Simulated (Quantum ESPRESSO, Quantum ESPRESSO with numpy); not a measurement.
Computed results, one entry a study.

```
! title: Carriers in Cd2SeS (invented, CuAu-ordered zincblende type)
! method: DFT PBE, scalar-relativistic, plane waves, GBRV ultrasoft pseudopotentials
! program: Quantum ESPRESSO 7.5 and Quantum ESPRESSO with numpy post-processing
! settings of one run: cutoff 40 Ry, 6×6×4 k-mesh, fixed occupations, SCF threshold 1.00e-11 Ry
! cost: 6 runs, 9.4 min in all on 4 MPI ranks of Arm Neoverse N1, shared host (the runs of this entry)
! notes: The structure was built from a prototype and need not be the compound’s stable phase. At 300 K and 1e18 cm⁻³ the holes give a Lorenz number of 2.14e-8 V²/K², against 1.86e-8 for one parabolic band: non-parabolic or further bands raise it, and so does an edge that the interpolation resolves poorly, so the value is rough. Semilocal functionals usually give gaps that are too small, and light masses that are too light along with them. Spin–orbit coupling is left out, which can shift and split bands of the heavier elements. The structure was built on a prototype and is not known to exist; its stability against other structures was not tested.
! gap: 0.684 eV, direct
! valence-band maximum: Γ
! conduction-band minimum: Γ
! electron masses (mₑ): 0.0774, 0.0774, 0.0802
! hole masses along [100], from the top branch down (mₑ): 3.64, 0.0741, 0.769
! hole masses along [001], from the top branch down (mₑ): 0.796, 0.796, 0.0836
! Seebeck coefficient at 300 K, p-type 1e19 cm⁻³ (x, y, z): 389, 389, 383 µV/K
CELL_PARAMETERS angstrom
4.28444 0.00000 0.00000
0.00000 4.28444 0.00000
0.00000 0.00000 6.05835
ATOMIC_POSITIONS crystal
S 0.00000 0.00000 0.00000
Se 0.50000 0.50000 0.50000
Cd 0.00000 0.50000 0.23803
Cd 0.50000 0.00000 0.76197
```

[Launcher and loader lines and one remark on files are left out of these logs.]

[Logs are printed without paths, hosts, clocks, repeated set-up lines and the standing remarks that a program may print on its own settings, such as how far it seeks lower states.]

[Hosts, paths, dates, database ids (printed as entryN), source tags and the programs' standing remarks are cut or masked in the printed files.]
